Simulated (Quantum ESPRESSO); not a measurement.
# Carriers in Na3SBr (invented, antiperovskite type), part 3 of 6

Wanted: the gap, valleys, effective masses and constant-relaxation-time transport of Na3SBr (invented, antiperovskite type).

Quantum ESPRESSO 7.5; DFT LDA, scalar-relativistic, plane waves, GBRV ultrasoft pseudopotentials.

So far, gap on the ground-state mesh (eV): step 2 (a first look on a coarse mesh) 1.94; step 3 (relaxing cell and atoms, occupations fixed, SCF threshold …) 2.40. The relaxed cell has a = 5.106 Å (conventional setting).

### 4. Ground state

The self-consistent density of the unstrained cell, on which its band runs build.

scf.in reads:

```
&CONTROL
  calculation = 'scf'
  prefix      = 'x'
  outdir      = './tmp'
  pseudo_dir  = './pseudo'
  tprnfor     = .true.
  tstress     = .true.
/
&SYSTEM
  ibrav       = 0
  nat         = 5
  ntyp        = 3
  ecutwfc     = 45.0
  ecutrho     = 270.0
  occupations = 'fixed'
  nbnd        = 22
/
&ELECTRONS
  conv_thr         = 1.0d-12
  mixing_beta      = 0.7
  electron_maxstep = 100
/
ATOMIC_SPECIES
 Br     79.9040  Br.upf
 S      32.0600  S.upf
 Na     22.9898  Na.upf
CELL_PARAMETERS angstrom
     5.105596298    0.000000000    0.000000000
     0.000000000    5.105596298    0.000000000
     0.000000000    0.000000000    5.105596298
ATOMIC_POSITIONS crystal
 Br     0.000000000   0.000000000   0.000000000
 S      0.500000000   0.500000000   0.500000000
 Na     0.500000000   0.500000000   0.000000000
 Na     0.500000000   0.000000000   0.500000000
 Na     0.000000000   0.500000000   0.500000000
K_POINTS automatic
 4 4 4 0 0 0
```

On the command line:

```sh
$ OMP_NUM_THREADS=1 mpirun -n 4 pw.x -nk 4 -in scf.in > scf.out
```

What it wrote:

```text
[banner, memory and clock lines left out]
Program PWSCF v.7.5

     Message from routine setup:
     using ibrav=0 with symmetry is DISCOURAGED, use correct ibrav instead

     G-vector sticks info

     bravais-lattice index     =            0
     lattice parameter (alat)  =       9.6482  a.u.
     unit-cell volume          =     898.1234 (a.u.)^3
     number of atoms/cell      =            5
     number of atomic types    =            3
     number of electrons       =        40.00
     number of Kohn-Sham states=           22
     kinetic-energy cutoff     =      45.0000  Ry
     charge density cutoff     =     270.0000  Ry
     scf convergence threshold =      1.0E-12
     mixing beta               =       0.7000
     number of iterations used =            8  plain     mixing
     Exchange-correlation=  SLA  PZ   NOGX NOGC
                           (   1   1   0   0   0   0   0)

     celldm(1)=   9.648179  celldm(2)=   0.000000  celldm(3)=   0.000000
     celldm(4)=   0.000000  celldm(5)=   0.000000  celldm(6)=   0.000000

     crystal axes: (cart. coord. in units of alat)
               a(1) = (   1.000000   0.000000   0.000000 )
               a(2) = (   0.000000   1.000000   0.000000 )
               a(3) = (   0.000000   0.000000   1.000000 )

     reciprocal axes: (cart. coord. in units 2 pi/alat)
               b(1) = (  1.000000  0.000000  0.000000 )
               b(2) = (  0.000000  1.000000  0.000000 )
               b(3) = (  0.000000  0.000000  1.000000 )

     PseudoPot. # 1 for Br read from file:
     ./pseudo/Br.upf
     Pseudo is Ultrasoft + core correction, Zval =  7.0
     Using radial grid of  879 points,  6 beta functions with:
                l(1) =   0
                l(2) =   0
                l(3) =   1
                l(4) =   1
                l(5) =   2
                l(6) =   2
     Q(r) pseudized with  8 coefficients,  rinner =    1.100   1.100   1.100
                                                       1.100   1.100

     PseudoPot. # 2 for S  read from file:
     ./pseudo/S.upf
     Pseudo is Ultrasoft + core correction, Zval =  6.0
     Using radial grid of  907 points,  6 beta functions with:
                l(1) =   0
                l(2) =   0
                l(3) =   1
                l(4) =   1
                l(5) =   2
                l(6) =   2
     Q(r) pseudized with  8 coefficients,  rinner =    1.300   1.300   1.300
                                                       1.300   1.300

     PseudoPot. # 3 for Na read from file:
     ./pseudo/Na.upf
     Pseudo is Ultrasoft, Zval =  9.0
     Using radial grid of  819 points,  5 beta functions with:
                l(1) =   0
                l(2) =   0
                l(3) =   1
                l(4) =   1
                l(5) =   2
     Q(r) pseudized with  8 coefficients,  rinner =    1.250   1.250   1.250
                                                       1.250   1.250

     atomic species   valence    mass     pseudopotential
     Br                7.00    79.90400     Br( 1.00)
     S                 6.00    32.06000     S ( 1.00)
     Na                9.00    22.98980     Na( 1.00)

     48 Sym. Ops., with inversion, found

   Cartesian axes

     site n.     atom                  positions (alat units)
         1        Br     tau(   1) = (   0.0000000   0.0000000   0.0000000  )
         2        S      tau(   2) = (   0.5000000   0.5000000   0.5000000  )
         3        Na     tau(   3) = (   0.5000000   0.5000000   0.0000000  )
         4        Na     tau(   4) = (   0.5000000   0.0000000   0.5000000  )
         5        Na     tau(   5) = (   0.0000000   0.5000000   0.5000000  )

     number of k points=    10
                       cart. coord. in units 2pi/alat
        k(    1) = (   0.0000000   0.0000000   0.0000000), wk =   0.0312500
        k(    2) = (   0.0000000   0.0000000   0.2500000), wk =   0.1875000
        k(    3) = (   0.0000000   0.0000000  -0.5000000), wk =   0.0937500
        k(    4) = (   0.0000000   0.2500000   0.2500000), wk =   0.3750000
        k(    5) = (   0.0000000   0.2500000  -0.5000000), wk =   0.3750000
        k(    6) = (   0.0000000  -0.5000000  -0.5000000), wk =   0.0937500
        k(    7) = (   0.2500000   0.2500000   0.2500000), wk =   0.2500000
        k(    8) = (   0.2500000   0.2500000  -0.5000000), wk =   0.3750000
        k(    9) = (   0.2500000  -0.5000000  -0.5000000), wk =   0.1875000
        k(   10) = (  -0.5000000  -0.5000000  -0.5000000), wk =   0.0312500

     Dense  grid:    67283 G-vectors     FFT dimensions: (  54,  54,  54)

     Smooth grid:    36449 G-vectors     FFT dimensions: (  45,  45,  45)

     Initial potential from superposition of free atoms

     starting charge      39.9834, renormalised to      40.0000
     Starting wfcs are   23 randomized atomic wfcs

     per-process dynamical memory:    54.2 Mb

     Self-consistent Calculation

     iteration #  1     ecut=    45.00 Ry     beta= 0.70
     Davidson diagonalization with overlap
     ethr =  1.00E-02,  avg # of iterations =  3.1

     Threshold (ethr) on eigenvalues was too large:
     Diagonalizing with lowered threshold

     Davidson diagonalization with overlap
     ethr =  8.76E-04,  avg # of iterations =  1.3

     total energy              =    -356.32960542 Ry
     estimated scf accuracy    <       0.33682905 Ry

     iteration #  2     ecut=    45.00 Ry     beta= 0.70
     Davidson diagonalization with overlap
     ethr =  8.42E-04,  avg # of iterations =  3.3

     total energy              =    -356.41663254 Ry
     estimated scf accuracy    <       0.20897593 Ry

     iteration #  3     ecut=    45.00 Ry     beta= 0.70
     Davidson diagonalization with overlap
     ethr =  5.22E-04,  avg # of iterations =  2.2

     total energy              =    -356.46122256 Ry
     estimated scf accuracy    <       0.00397373 Ry

     iteration #  4     ecut=    45.00 Ry     beta= 0.70
     Davidson diagonalization with overlap
     ethr =  9.93E-06,  avg # of iterations =  8.6

     total energy              =    -356.46254356 Ry
     estimated scf accuracy    <       0.00060366 Ry

     iteration #  5     ecut=    45.00 Ry     beta= 0.70
     Davidson diagonalization with overlap
     ethr =  1.51E-06,  avg # of iterations =  3.3

     total energy              =    -356.46261180 Ry
     estimated scf accuracy    <       0.00002316 Ry

     iteration #  6     ecut=    45.00 Ry     beta= 0.70
     Davidson diagonalization with overlap
     ethr =  5.79E-08,  avg # of iterations =  3.9

     total energy              =    -356.46262050 Ry
     estimated scf accuracy    <       0.00000120 Ry

     iteration #  7     ecut=    45.00 Ry     beta= 0.70
     Davidson diagonalization with overlap
     ethr =  3.01E-09,  avg # of iterations =  4.6

     total energy              =    -356.46262116 Ry
     estimated scf accuracy    <       0.00000047 Ry

     iteration #  8     ecut=    45.00 Ry     beta= 0.70
     Davidson diagonalization with overlap
     ethr =  1.17E-09,  avg # of iterations =  2.0

     total energy              =    -356.46262115 Ry
     estimated scf accuracy    <       0.00000010 Ry

     iteration #  9     ecut=    45.00 Ry     beta= 0.70
     Davidson diagonalization with overlap
     ethr =  2.56E-10,  avg # of iterations =  3.3

     total energy              =    -356.46262118 Ry
     estimated scf accuracy    <          2.9E-10 Ry

     iteration # 10     ecut=    45.00 Ry     beta= 0.70
     Davidson diagonalization with overlap
     ethr =  7.29E-13,  avg # of iterations =  8.6

     total energy              =    -356.46262118 Ry
     estimated scf accuracy    <          6.1E-10 Ry

     iteration # 11     ecut=    45.00 Ry     beta= 0.70
     Davidson diagonalization with overlap
     ethr =  7.29E-13,  avg # of iterations =  2.8

     total energy              =    -356.46262118 Ry
     estimated scf accuracy    <          1.1E-10 Ry

     iteration # 12     ecut=    45.00 Ry     beta= 0.70
     Davidson diagonalization with overlap
     ethr =  2.65E-13,  avg # of iterations =  2.0

     total energy              =    -356.46262118 Ry
     estimated scf accuracy    <          7.0E-12 Ry

     iteration # 13     ecut=    45.00 Ry     beta= 0.70
     Davidson diagonalization with overlap
     ethr =  1.00E-13,  avg # of iterations =  2.2

     End of self-consistent calculation

          k = 0.0000 0.0000 0.0000 (  4625 PWs)   bands (ev):

   -48.4577 -48.4539 -48.4539 -20.9976 -20.9976 -20.9976 -20.9840 -20.9840
   -20.9840 -20.9318 -20.9318 -20.9318 -12.0018  -8.7734  -0.2684  -0.2684
    -0.2684   1.0911   1.0911   1.0911   3.4944   6.1308

          k = 0.0000 0.0000 0.2500 (  4609 PWs)   bands (ev):

   -48.4572 -48.4544 -48.4539 -20.9950 -20.9950 -20.9947 -20.9849 -20.9849
   -20.9842 -20.9377 -20.9334 -20.9334 -11.9916  -8.7356  -0.4471  -0.1793
    -0.1793   0.5407   0.9826   0.9826   4.4312   6.6405

          k = 0.0000 0.0000-0.5000 (  4524 PWs)   bands (ev):

   -48.4564 -48.4552 -48.4539 -20.9911 -20.9911 -20.9910 -20.9870 -20.9870
   -20.9844 -20.9444 -20.9350 -20.9350 -11.9814  -8.6970  -0.5872  -0.0689
    -0.0689   0.1179   0.8521   0.8521   5.8236   6.2641

          k = 0.0000 0.2500 0.2500 (  4571 PWs)   bands (ev):

   -48.4568 -48.4545 -48.4542 -20.9984 -20.9926 -20.9903 -20.9881 -20.9855
   -20.9792 -20.9517 -20.9351 -20.9252 -11.9830  -8.6939  -0.6052  -0.3898
    -0.1159   0.5122   0.9347   0.9604   4.9079   6.5584

          k = 0.0000 0.2500-0.5000 (  4560 PWs)   bands (ev):

   -48.4560 -48.4552 -48.4543 -20.9988 -20.9900 -20.9891 -20.9876 -20.9870
   -20.9762 -20.9610 -20.9369 -20.9223 -11.9743  -8.6515  -0.7403  -0.6247
    -0.0435   0.6205   0.8400   0.8769   5.5995   6.2068

          k = 0.0000-0.5000-0.5000 (  4540 PWs)   bands (ev):

   -48.4552 -48.4552 -48.4552 -21.0032 -20.9876 -20.9876 -20.9869 -20.9869
   -20.9722 -20.9720 -20.9391 -20.9164 -11.9672  -8.6048  -0.9017  -0.9017
    -0.0176   0.8570   0.8570   0.9024   5.2755   5.9809

          k = 0.2500 0.2500 0.2500 (  4569 PWs)   bands (ev):

   -48.4564 -48.4545 -48.4545 -21.0002 -20.9950 -20.9950 -20.9814 -20.9814
   -20.9780 -20.9661 -20.9259 -20.9259 -11.9755  -8.6508  -0.4880  -0.4663
    -0.4663   0.7269   0.7812   0.7812   5.4508   7.1520

          k = 0.2500 0.2500-0.5000 (  4590 PWs)   bands (ev):

   -48.4558 -48.4552 -48.4545 -20.9994 -20.9976 -20.9970 -20.9805 -20.9772
   -20.9766 -20.9756 -20.9267 -20.9212 -11.9681  -8.6068  -0.7140  -0.6069
    -0.2704   0.5441   0.6672   0.8711   5.9930   6.5812

          k = 0.2500-0.5000-0.5000 (  4588 PWs)   bands (ev):

   -48.4552 -48.4552 -48.4552 -21.0031 -20.9983 -20.9983 -20.9885 -20.9764
   -20.9764 -20.9720 -20.9251 -20.9164 -11.9618  -8.5611  -0.7273  -0.7273
    -0.2506   0.5617   0.6115   0.6115   6.0976   6.7709

          k =-0.5000-0.5000-0.5000 (  4632 PWs)   bands (ev):

   -48.4552 -48.4552 -48.4552 -21.0030 -21.0030 -21.0030 -20.9997 -20.9720
   -20.9720 -20.9720 -20.9164 -20.9164 -11.9563  -8.5164  -0.4528  -0.4528
    -0.4528   0.2666   0.2666   0.2666   7.2788   7.2788

     highest occupied, lowest unoccupied level (ev):     1.0911    3.4944

!    total energy              =    -356.46262118 Ry
     estimated scf accuracy    <          6.2E-15 Ry

     The total energy is the sum of the following terms:
     one-electron contribution =    -260.06926811 Ry
     hartree contribution      =     138.70896223 Ry
     xc contribution           =     -76.27680932 Ry
     ewald contribution        =    -158.82550598 Ry

     convergence has been achieved in  13 iterations

     Forces acting on atoms (cartesian axes, Ry/au):

     atom    1 type  1   force =     0.00000000    0.00000000    0.00000000
     atom    2 type  2   force =     0.00000000    0.00000000    0.00000000
     atom    3 type  3   force =     0.00000000    0.00000000    0.00000000
     atom    4 type  3   force =     0.00000000    0.00000000    0.00000000
     atom    5 type  3   force =     0.00000000    0.00000000    0.00000000

     Total force =     0.000000     Total SCF correction =     0.000000

     Computing stress (Cartesian axis) and pressure

          total   stress  (Ry/bohr**3)                   (kbar)     P=       -0.31
  -0.00000210   0.00000000   0.00000000           -0.31        0.00        0.00
   0.00000000  -0.00000210   0.00000000            0.00       -0.31        0.00
   0.00000000   0.00000000  -0.00000210            0.00        0.00       -0.31

     XML data file, charge density, pseudopotentials, collected wavefunctions
```

It took 14 s on 4 MPI ranks of Intel Xeon Platinum 8488C (Sapphire Rapids), shared host; peak memory 0.17 GiB; 53 s of CPU time.

At this level the gap is 2.40 eV on the k-mesh of the self-consistent run, which can miss the band edges.

[end of part 3 of 6]

[Launcher and loader lines and one remark on files are left out of these logs.]

[Logs are printed without paths, hosts, clocks, repeated set-up lines and the standing remarks that a program may print on its own settings, such as how far it seeks lower states.]

[Hosts, paths, dates, database ids (printed as entryN), source tags and the programs' standing remarks are cut or masked in the printed files.]
